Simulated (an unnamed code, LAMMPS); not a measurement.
# Glassy 40SiO2-28Al2O3-16Li2O-16SrO (mol %) (85 atoms): cost and accuracy of settings, part 2 of 3

One fixed geometry of glassy 40SiO2-28Al2O3-16Li2O-16SrO (mol %) (85 atoms) is solved on a ladder of settings. A setting counts as converged where the r.m.s. difference of forces stays under 1 % of the r.m.s. force.

unnamed code; Kohn-Sham DFT, PBE, PAW (set soft_2), plane waves.

The cell: 10 Si, 14 Al, 8 Li, 4 Sr and 49 O. The quench rate of 6 K/ps is orders of magnitude faster than experiment. The network of bonds at the start is that of the classical potential that made the cell. Only the Γ point is sampled, in a cell whose shortest periodic width is 10 Å.

So far. Step 3 (Plane-wave single point): The r.m.s. force component of 0.83 eV/Å and the pressure of 9.6 GPa set the scale for the differences below.

## Step 4: Functional HSE06

HSE06 mixes in a quarter of exact exchange at short range, which counters self-interaction, at a higher cost.

This step: Kohn-Sham DFT, HSE06, PAW (set soft_2), plane waves (unnamed code).

Input file input.yaml:

```yaml
crystal:
  lattice:
    - [9.7755, 0.0, 0.0]
    - [0.0, 9.7755, 0.0]
    - [0.0, 0.0, 9.7755]
  atoms:
    [... the 85 atom lines of step 3 ...]
kpoints:
  mp_grid: { grid: [1, 1, 1] }
hamiltonian:
  xc: hse06
scf:
  occupations: { method: fixed }
output:
  forces: true
  stress: true
  populations: true
  dos:
    method: { smearing: { sigma: 0.15 } }
    de: 0.1
    projected: { site_lists: { Al: [Al], Li: [Li], O: [O], Si: [Si], Sr: [Sr] } }
  eigenvalues: true
```

Started as:

```
dft run input.yaml --threads 4 --pin off --max-ram 8192MiB --backend cpu --events-out ev --progress --plain --runs-dir out
```

Output:

```text
Warning: output.stress: scf.convergence.dr2_threshold = 1e-7 eV (the SCF's general default) is looser than the 1.6e-9 eV advised for a printed stress (1e-10 eV for each atom of the cell: 85, of which 16 are counted). What an SCF threshold leaves in a stress goes as its square root, and in the free energy as the threshold itself, and one threshold admits the most on a small cell: [...]
Warning: output.stress: scf.exx.energy_threshold = 1e-6 eV is looser than the 1.6e-7 eV advised for a stress under a hybrid functional (1e-8 eV for each atom of the cell: 85, of which 16 are counted). Every SCF of the exchange loop can meet its threshold on dr2 while the loop round them stops early: [...]
exact exchange: scf.exx.singularity resolves to wigner_seitz, which cuts the screened interaction at the faces of the exchange supercell's Wigner-Seitz cell, so that each pair interacts once, at the shortest of its separations (the periodic images that this leaves out come, [...]
[...]
davidson cushion auto → on  (no smearing: the cushion is to keep the highest requested band from converging to the state above it; pin scf.eigensolver.cushion to override)
Crystal: 85 atoms, lattice volume = 934.151 Å³
Basis set: ecut = 420 eV, 18277 PW (Γ), exchange–correlation on 144×144×144 points (8 copies of the dense FFT grid, shifted against one another)
Bands: 305, of which v1, the nominal top of the filled ones, is band 220 counted from 1 (219 counted from 0)
Symmetry: 1 space group operations
[...]
k-points: 1
[...]
SCF iter   1: F=—  HF=-57608.357620 eV  |F-HF|=—  |Δ(HF+E_count)|=         —  Δρ=2.16e-3  dr2=4.18e-2  ethr=1.77e-3  ⟨swp⟩=10.0  Hψ=1845  notcnv=0
[...]
SCF iter   3: F=-57608.383710 eV  HF=-57608.382130 eV  |F-HF|=1.58e-3  |Δ(HF+E_count)|=   7.93e-5  Δρ=5.73e-4  dr2=1.46e-3  ethr=2.88e-6  ⟨swp⟩=3.0  Hψ=819  notcnv=0
SCF 1 stopped early in 3 iterations: F = -57608.383710 eV  dr2 = 1.46e-3
[...]
Exchange kernel: α = 0.2500, screened, ω = 0.2079 Å⁻¹, Wigner–Seitz truncation, v(0) = 894.5156 eV·Å³, q-mesh 1×1×1, nearest image of the exchange supercell L = 9.78 Å, pair-density grid 48×48×48, without the augmentation charges, whose exchange is taken in its separable form (sized by the pseudopotential files, [...]
Frozen-core exchange: fock
SCF iter   1: F=—  HF=-57626.529746 eV  |F-HF|=—  |Δ(HF+E_count)|=         —  Δρ=6.93e-3  dr2=3.80e-1  ethr=3.31e-6  ⟨swp⟩=10.0  Hψ=1683  notcnv=0
[...]
SCF iter   6: F=—  HF=-57626.527401 eV  |F-HF|=—  |Δ(HF+E_count)|=   1.76e-4  Δρ=1.14e-4  dr2=1.41e-4  ethr=1.66e-7  ⟨swp⟩=4.0  Hψ=854  notcnv=0
SCF iter   7: F=-57626.527368 eV  HF=-57626.527369 eV  |F-HF|=9.65e-7  |Δ(HF+E_count)|=   3.23e-5  Δρ=2.62e-5  dr2=4.98e-6  ethr=2.46e-8  ⟨swp⟩=4.0  Hψ=781  notcnv=0
SCF 2 stopped early in 7 iterations: F = -57626.527368 eV  dr2 = 4.98e-6
  Residual-converged pass: ⟨swp⟩=4.0  Hψ=931  notcnv=0  max |occ|·‖R‖ = 3.6e-6 eV (tolerance 6.7e-6 eV)  dr2=5.12e-6  dr2_onsite=4.69e-7  max |Δocc| = 0.0e0
hybrid outer 1: dexx = +1.474e-1 eV, tail = 1.20e-4 eV
[...]
Frozen-core exchange: fock
SCF iter   1: F=—  HF=-57626.526495 eV  |F-HF|=—  |Δ(HF+E_count)|=         —  Δρ=2.28e-5  dr2=2.88e-6  ethr=1.36e-7  ⟨swp⟩=5.0  Hψ=825  notcnv=0
[...]
SCF iter   4: F=-57626.526496 eV  HF=-57626.526496 eV  |F-HF|=7.57e-10  |Δ(HF+E_count)|=   2.37e-8  Δρ=1.17e-6  dr2=4.62e-9  ethr=2.43e-11  ⟨swp⟩=3.0  Hψ=851  notcnv=0
SCF 3 converged in 4 iterations: F = -57626.526496 eV  dr2 = 4.62e-9
[...]
hybrid outer 2: dexx = +9.416e-7 eV, tail = 2.41e-8 eV, Δε = 1.11e-3 eV (about 1.66e-5 eV left of the loop's levels), ΔF = 2.88e-3 eV/Å (tail 1.85e-4)
hybrid SCF converged: 2 outer / 11 inner (+3 warm-up), last move |dexx| = 9.42e-7 eV, tail = 2.41e-8 eV
Stability not checked: this state was not tested for a lower state beside it, because the functional holds exact exchange (a hybrid, or Hartree-Fock), whose exchange loop this test does not read (fock_operator; see scf.lower_state_search)
Free energy (F): -57626.526496 eV
Frozen-core exchange: fock
[...]
Internal energy: -57626.526496 eV  (E = F + TS)
E sigma→0 (E₀):  -57626.526496 eV
Fermi energy:    4.567056 eV
[...]
Σ components = -57626.526496   (vs F -57626.526496, Δ=7.28e-12)
--- Forces (eV/Å), atoms counted from 1 ---
  atom   1  Si    -0.87985987     0.73033954     0.27181262
  atom   2  Si     0.28346304    -0.42671921     0.04515050
  atom   3  Si    -1.78893258     0.86834530    -0.27041163
  atom   4  Si     1.22463996     0.15216097     0.60382928
[...]
atom  85  O      0.07786635     1.01121757    -1.50873525
  max |Σ_I F_I| component: 1.87e-4 eV/Å
--- Stress (GPa, compression-positive) ---
        4.223602       0.442112      -0.267654
        0.442118       3.964024       0.155431
       -0.267646       0.155438       5.244329
  P = ⅓ Tr σ = 4.4773 GPa (44.773 kbar)
--- Band table (eV) ---
[...]
--- Löwdin populations: 85 sites ---
  site symbol       q [e]
     0     Si      2.2569
     1     Si      2.2734
     2     Si      2.2458
[...]
84      O      6.9348
  spilling = 0.011179 (of n_electrons = 440.000000)
```

Run time: 2.7 min. Hardware: 4 threads of Arm Neoverse V1, shared host; peak memory 2.6 GiB.

The program notes that the exchange threshold is loose for the stress and the SCF threshold is loose for the stress.

Forces differ from the reference by 146 meV/Å r.m.s., 18 % of their size; the pressure by -5.1 GPa and the gap by +1.7 eV. It took 2.7 min and 14 cycles; the reference's time can't be set against it, since the two runs asked for unlike analyses.

Numbers from this run:

| Property | Result |
| --- | --- |
| free energy | -57626.5265 eV |
| free energy per atom | -677.9591 eV/atom |
| SCF cycles | 14 |
| pressure | 4.477 GPa |
| r.m.s. force component | 0.7384 eV/Å |
| longest force | 2.899 eV/Å |
| Fermi energy | 4.567 eV |
| gap (highest filled to lowest empty level) | 5.756 eV |
| spilling of the projection | 0.01118 |

Length of the force by element:

```csv
element,coordination,atoms,mean length of the force (eV/Å),spread,least,most
Al,all,14,0.903,0.454,0.272,1.81
Li,all,8,0.770,0.235,0.448,1.29
O,all,49,1.31,0.555,0.454,2.90
Si,all,10,1.24,0.439,0.514,2.01
Sr,all,4,0.805,0.309,0.565,1.33
```

Löwdin charges by element (they lack the spilled electrons, 0.058 e an atom on average):

```csv
element,coordination,atoms,mean charge (e),spread,least,most
Al,all,14,1.34,0.0313,1.29,1.39
Li,all,8,0.807,0.0191,0.78,0.834
O,all,49,-0.923,0.0641,-1.12,-0.818
Si,all,10,1.74,0.0269,1.68,1.78
Sr,all,4,1.87,0.0103,1.86,1.88
```

Density of states as counts of states in windows of 1 eV (from the Fermi level), total and the larger projections:

```csv
from (eV),to (eV),total,O p,Sr p
-18,-17,4.6,0.0,0.0
-17,-16,13.1,0.1,10.8
-16,-15,12.2,0.2,11.2
-15,-14,0.6,0.0,0.5
-14,-10,0.0,0.0,0.0
-10,-9,5.9,4.0,0.0
-9,-8,4.4,3.1,0.0
-8,-7,12.7,9.4,0.0
-7,-6,23.5,18.0,0.0
-6,-5,29.7,23.5,0.1
-5,-4,40.1,33.7,0.1
-4,-3,48.9,43.9,0.1
-3,-2,48.4,45.2,0.1
-2,-1,51.3,48.8,0.1
-1,0,27.6,26.5,0.0
0,1,1.7,1.6,0.0
1,5,0.0,0.0,0.0
```

With fixed occupations the program's Fermi level is the highest filled level; weight inside the gap is the broadening of levels at its edges.

Between -26 and -18 eV lie 91 more states.

The stored curve holds about 416 of the 440 electrons; the rest, give or take the few that broadening carries across the Fermi level, lie in deeper levels below its range.

The levels nearest the highest filled one (over half full), pooled over k-points and spins:

```csv
level less the highest filled one (eV),occupation
-0.347,2
-0.306,2
-0.232,2
-0.15,2
-0.0817,2
0,2
5.76,0
6.91,0
7.29,0
7.49,0
7.63,0
7.70,0
```

## Step 5: Functional BLYP

BLYP pairs Becke exchange with LYP correlation, a common choice for molecules and liquids; it tends to underbind solids.

This step: Kohn-Sham DFT, BLYP, PAW (set soft_2), plane waves (unnamed code).

input.yaml, as its differences from that of step 4:

```diff
@@ -10,3 +10,3 @@
 hamiltonian:
-  xc: hse06
+  xc: blyp
 scf:
```

Output:

```text
[...]
Crystal: 85 atoms, lattice volume = 934.151 Å³
Basis set: ecut = 420 eV, 18277 PW (Γ), exchange–correlation on 144×144×144 points (8 copies of the dense FFT grid, shifted against one another)
Bands: 305, of which v1, the nominal top of the filled ones, is band 220 counted from 1 (219 counted from 0)
Symmetry: 1 space group operations
[...]
k-points: 1
[...]
SCF iter   1: F=—  HF=-57847.152276 eV  |F-HF|=—  |Δ(HF+E_count)|=         —  Δρ=1.71e-2  dr2=1.80e0  ethr=1.77e-3  ⟨swp⟩=6.0  Hψ=1107  notcnv=0  defer=83
[...]
SCF iter   8: F=—  HF=-57846.646468 eV  |F-HF|=—  |Δ(HF+E_count)|=   2.65e-8  Δρ=6.07e-6  dr2=3.25e-7  ethr=5.99e-10  ⟨swp⟩=2.0  Hψ=397  notcnv=0  defer=82
SCF iter   9: F=-57846.646468 eV  HF=-57846.646468 eV  |F-HF|=4.64e-8  |Δ(HF+E_count)|=   1.98e-7  Δρ=3.20e-6  dr2=7.66e-8  ethr=2.27e-11  ⟨swp⟩=17.0  Hψ=2166  notcnv=0
SCF 1 converged in 9 iterations: F = -57846.646468 eV  dr2 = 7.66e-8
[...]
SCF converged after 9 iterations
Free energy (F): -57846.646468 eV
[...]
Internal energy: -57846.646468 eV  (E = F + TS)
E sigma→0 (E₀):  -57846.646468 eV
Fermi energy:    6.089179 eV
[...]
Σ components = -57846.646468   (vs F -57846.646468, Δ=0.00e0)
--- Forces (eV/Å), atoms counted from 1 ---
  atom   1  Si    -0.71667584     0.68930797     0.28411431
  atom   2  Si     0.30283634    -0.36349222     0.09977686
  atom   3  Si    -1.64292431     0.73277149    -0.24403158
  atom   4  Si     1.13529795     0.20016028     0.52582078
[...]
atom  85  O     -0.02034519     1.28147571    -1.84447266
  max |Σ_I F_I| component: 5.81e-5 eV/Å
--- Stress (GPa, compression-positive) ---
       11.393095       0.396480      -0.309119
        0.396470      11.232744       0.188976
       -0.309143       0.188954      12.519932
  P = ⅓ Tr σ = 11.7153 GPa (117.153 kbar)
--- Band table (eV) ---
[...]
--- Löwdin populations: 85 sites ---
  site symbol       q [e]
     0     Si      2.2904
     1     Si      2.3019
     2     Si      2.2796
[...]
84      O      6.9220
  spilling = 0.010971 (of n_electrons = 440.000000)
```

The job ended after 13 s (4 threads; peak memory 1.2 GiB; 50 s of CPU time).

Forces differ from the reference by 35 meV/Å r.m.s., 4.2 % of their size; the pressure by +2.1 GPa and the gap by +0.12 eV.

## Step 6: Support functions low

With localised support functions most steps grow linearly with size, though the diagonalisation grows faster unless the density matrix is cut; this run measures error and cost at this size.

This step: Kohn-Sham DFT, PBE, PAW (set soft_2), localised support functions (low) (unnamed code).

input.yaml, as its differences from that of step 5:

```diff
@@ -10,5 +10,7 @@
 hamiltonian:
-  xc: blyp
+  xc: pbe
 scf:
   occupations: { method: fixed }
+  eigensolver: { kind: { support_functions: { accuracy: low } } }
+  max_iter: 150
 output:
```

Output:

```text
Warning: scf.eigensolver.kind.support_functions: disabling space-group detection — the functions' gradient is summed over unrotated k-points, so no spatial operation reduces the k-mesh or symmetrises the density; time reversal is kept, so that k and −k are solved as one point where they differ and the mesh holds both, and exact exchange and, on two spinor components, a DFT+U term hold to it where the run has them: [...]
settings of this run that can trade accuracy for cost: scf.eigensolver.kind.support_functions; scf.eigensolver.kind.support_functions.accuracy: low [...]
[...]
Crystal: 85 atoms, lattice volume = 934.151 Å³
Basis set: ecut = 420 eV, 18277 PW (Γ), exchange–correlation on 144×144×144 points (8 copies of the dense FFT grid, shifted against one another)
Bands: 264, of which v1, the nominal top of the filled ones, is band 220 counted from 1 (219 counted from 0)
Symmetry: 1 space group operations
k-points: 1
[...]
SCF iter   1: F=—  HF=-57603.486612 eV  |F-HF|=—  |Δ(HF+E_count)|=         —  Δρ=1.14e-1  dr2=1.37e2  ethr=1.00e-1
[...]
SCF iter  11: F=—  HF=-57608.788482 eV  |F-HF|=—  |Δ(HF+E_count)|=   3.08e-3  Δρ=4.18e-5  dr2=2.58e-5  ethr=3.11e-8  κ⁻¹=1.5e-5(r=7)
SCF iter  12: F=-57608.790823 eV  HF=-57608.790826 eV  |F-HF|=2.75e-6  |Δ(HF+E_count)|=   2.34e-3  Δρ=2.56e-5  dr2=6.44e-6  ethr=5.87e-9
SCF 1 converged in 12 iterations: F = -57608.817680 eV  dr2 = 6.44e-6
[...]
output.dos: on the support functions the solved levels are converged up to 7.412 eV from the Fermi level, so that the curves end at 6.612 eV, below the run's highest bands: a larger scf.n_extra_bands or scf.max_iter (beside forces or a stress its default or more) can extend them
SCF converged after 12 iterations
[...]
Free energy (F): -57608.817680 eV
[...]
Internal energy: -57608.817680 eV  (E = F + TS)
E sigma→0 (E₀):  -57608.817680 eV
Fermi energy:    5.767651 eV
[...]
Σ components = -57608.817680   (vs F -57608.817680, Δ=0.00e0)
--- Forces (eV/Å), atoms counted from 1 ---
  atom   1  Si    -0.73592101     0.68286264     0.22751245
  atom   2  Si     0.32068637    -0.46399560     0.08854958
  atom   3  Si    -1.69157302     0.70138481    -0.27195355
  atom   4  Si     1.23340068     0.26259377     0.53208244
[...]
atom  85  O     -0.03780059     1.24879411    -1.84569555
  max |Σ_I F_I| component: 3.00e-3 eV/Å
--- Stress (GPa, compression-positive) ---
        9.209371       0.436765      -0.230358
        0.436775       9.158709       0.124283
       -0.230345       0.124292      10.397954
  P = ⅓ Tr σ = 9.5887 GPa (95.887 kbar)
--- Band table (eV) ---
[...]
--- Löwdin populations: 85 sites ---
  site symbol       q [e]
     0     Si      2.3188
     1     Si      2.3316
     2     Si      2.3070
[...]
84      O      6.9073
  spilling = 0.011246 (of n_electrons = 440.000000)
[...]
```

It took 1.9 min on 4 threads; peak memory 2.3 GiB; 7.3 min of CPU time.

The program notes that the band table was not solved further than the SCF left it and it switched symmetry off.

Keys that differ from the reference: support_functions.accuracy = "low" and scf.max_iter = 150.

Forces differ from the reference by 0.70 meV/Å r.m.s., 0.084 % of their size, well within a tolerance of 1 %; the energy by -4.3 meV/atom. It took 1.9 min and 12 cycles; the reference's time can't be set against it, since the two runs asked for unlike analyses.

## Step 7: Own harder PAW set (930 eV)

Another set of potentials is tried, to see how much of the result hangs on them. The valence count goes from 440 to 552 electrons, so the frozen core changes too. Besides, the cutoff goes from 420 to 930 eV.

This step: Kohn-Sham DFT, PBE, PAW (dft set), plane waves (unnamed code).

input.yaml, the sections that differ from step 6:

```yaml
hamiltonian:
  xc: pbe
  pseudopotentials: { kind: paw, source: dft }
scf:
  occupations: { method: fixed }
output:
  forces: true
  stress: true
  populations: true
  dos:
    method: { smearing: { sigma: 0.08 } }
    de: 0.1
    projected: { site_lists: { Al: [Al], Li: [Li], O: [O], Si: [Si], Sr: [Sr] } }
  eigenvalues: true
# crystal, kpoints: as in step 6
```

Output:

```text
[...]
Crystal: 85 atoms, lattice volume = 934.151 Å³
Basis set: ecut = 930 eV, 60245 PW (Γ), exchange–correlation on 240×240×240 points (8 copies of the dense FFT grid, shifted against one another)
Bands: 361, of which v1, the nominal top of the filled ones, is band 276 counted from 1 (275 counted from 0)
Symmetry: 1 space group operations
[...]
k-points: 1
[...]
SCF iter   1: F=—  HF=-84157.922686 eV  |F-HF|=—  |Δ(HF+E_count)|=         —  Δρ=1.03e-1  dr2=1.10e2  ethr=3.10e-3  ⟨swp⟩=6.0  Hψ=1753  notcnv=0  defer=80
[...]
SCF iter  11: F=—  HF=-84120.055588 eV  |F-HF|=—  |Δ(HF+E_count)|=   1.50e-7  Δρ=9.19e-6  dr2=6.76e-7  ethr=7.15e-10  ⟨swp⟩=2.0  Hψ=490  notcnv=0  defer=80
SCF iter  12: F=-84120.055588 eV  HF=-84120.055588 eV  |F-HF|=4.08e-8  |Δ(HF+E_count)|=   2.53e-7  Δρ=2.80e-6  dr2=7.90e-8  ethr=1.81e-11  ⟨swp⟩=15.0  Hψ=2572  notcnv=0
SCF 1 converged in 12 iterations: F = -84120.055588 eV  dr2 = 7.90e-8
[...]
SCF converged after 12 iterations
Free energy (F): -84120.055588 eV
[...]
Internal energy: -84120.055588 eV  (E = F + TS)
E sigma→0 (E₀):  -84120.055588 eV
Fermi energy:    6.249445 eV
[...]
Σ components = -84120.055588   (vs F -84120.055588, Δ=0.00e0)
--- Forces (eV/Å), atoms counted from 1 ---
  atom   1  Si    -0.74082151     0.68683618     0.22397007
  atom   2  Si     0.31067854    -0.45662293     0.08941936
  atom   3  Si    -1.68675509     0.70316494    -0.26226414
  atom   4  Si     1.22228779     0.25153236     0.53251218
[...]
atom  85  O     -0.03422749     1.24672617    -1.83278603
  max |Σ_I F_I| component: 9.22e-5 eV/Å
--- Stress (GPa, compression-positive) ---
        9.176432       0.441328      -0.229032
        0.441328       9.125986       0.121300
       -0.229032       0.121300      10.366416
  P = ⅓ Tr σ = 9.5563 GPa (95.563 kbar)
--- Band table (eV) ---
[...]
--- Löwdin populations: 85 sites ---
  site symbol       q [e]
     0     Si      2.2581
     1     Si      2.2680
     2     Si      2.2507
[...]
84      O      6.9146
  spilling = 0.008841 (of n_electrons = 552.000000)
```

Elapsed: 54 s, on 4 threads; peak memory 3.9 GiB.

Keys that differ from the reference: hamiltonian.pseudopotentials.kind = "paw" and hamiltonian.pseudopotentials.source = "dft".

Forces differ from the reference by 6.5 meV/Å r.m.s., 0.78 % of their size; the pressure by -0.026 GPa and the gap by +0.011 eV. It took 54 s and 12 cycles; the reference's time can't be set against it, since the two runs asked for unlike analyses.

## Step 8: Other settings

This functional strengthens the gradient correction of exchange, which tends to weaken binding against PBE. Changed here: crystal.symmetry.detect = false, hamiltonian.xc = "rpbe" and scf.initial_density.chi_scale = 0.0.

This step: Kohn-Sham DFT, RPBE, PAW (set soft_2), plane waves (unnamed code).

input.yaml, the sections that differ from step 7:

```yaml
crystal:
  lattice:
    - [9.7755, 0.0, 0.0]
    - [0.0, 9.7755, 0.0]
    - [0.0, 0.0, 9.7755]
  atoms:
    [... the 85 atom lines of step 3 ...]
  symmetry: { detect: false }
hamiltonian:
  xc: rpbe
scf:
  occupations: { method: fixed }
  initial_density: { chi_scale: 0.0 }
# kpoints, output: as in step 7
```

Output:

```text
[...]
Crystal: 85 atoms, lattice volume = 934.151 Å³
Basis set: ecut = 420 eV, 18277 PW (Γ), exchange–correlation on 144×144×144 points (8 copies of the dense FFT grid, shifted against one another)
Bands: 305, of which v1, the nominal top of the filled ones, is band 220 counted from 1 (219 counted from 0)
Symmetry: 1 space group operations
k-points: 1
[...]
SCF iter   1: F=—  HF=-57878.410888 eV  |F-HF|=—  |Δ(HF+E_count)|=         —  Δρ=1.73e-1  dr2=2.78e2  ethr=3.10e-3  ⟨swp⟩=5.0  Hψ=1103  notcnv=0  defer=82
[...]
SCF iter  11: F=—  HF=-57795.826852 eV  |F-HF|=—  |Δ(HF+E_count)|=   3.72e-6  Δρ=6.12e-6  dr2=3.28e-7  ethr=5.39e-10  ⟨swp⟩=2.0  Hψ=431  notcnv=0  defer=83
SCF iter  12: F=-57795.826852 eV  HF=-57795.826852 eV  |F-HF|=1.48e-8  |Δ(HF+E_count)|=   3.79e-7  Δρ=2.68e-6  dr2=5.65e-8  ethr=2.27e-11  ⟨swp⟩=18.0  Hψ=2266  notcnv=0
SCF 1 converged in 12 iterations: F = -57795.826852 eV  dr2 = 5.65e-8
[...]
SCF converged after 12 iterations
Free energy (F): -57795.826852 eV
[...]
Internal energy: -57795.826852 eV  (E = F + TS)
E sigma→0 (E₀):  -57795.826852 eV
Fermi energy:    5.947481 eV
[...]
Σ components = -57795.826852   (vs F -57795.826852, Δ=0.00e0)
--- Forces (eV/Å), atoms counted from 1 ---
  atom   1  Si    -0.73761797     0.67830331     0.22503629
  atom   2  Si     0.31656285    -0.48869133     0.08372896
  atom   3  Si    -1.69842986     0.69247502    -0.27588302
  atom   4  Si     1.25359418     0.27007100     0.53137828
[...]
atom  85  O     -0.10233970     1.35600084    -1.93650128
  max |Σ_I F_I| component: 4.95e-5 eV/Å
--- Stress (GPa, compression-positive) ---
       13.162733       0.448079      -0.240599
        0.448086      13.183224       0.118976
       -0.240585       0.118988      14.404705
  P = ⅓ Tr σ = 13.5836 GPa (135.836 kbar)
--- Band table (eV) ---
[...]
--- Löwdin populations: 85 sites ---
  site symbol       q [e]
     0     Si      2.3033
     1     Si      2.3173
     2     Si      2.2911
[...]
84      O      6.9190
  spilling = 0.011091 (of n_electrons = 440.000000)
```

Run time: 15 s. Hardware: 4 threads; peak memory 1.2 GiB; 58 s of CPU time.

Forces differ from the reference by 46 meV/Å r.m.s., 5.6 % of their size; the pressure by +4.0 GPa and the gap by +0.16 eV.

(Continued in part 3 of 3.)

[Logs are printed without paths, hosts, clocks, repeated set-up lines and the standing remarks that a program may print on its own settings, such as how far it seeks lower states.]

[Hosts, paths, dates, database ids (printed as entryN), source tags and the programs' standing remarks are cut or masked in the printed files.]
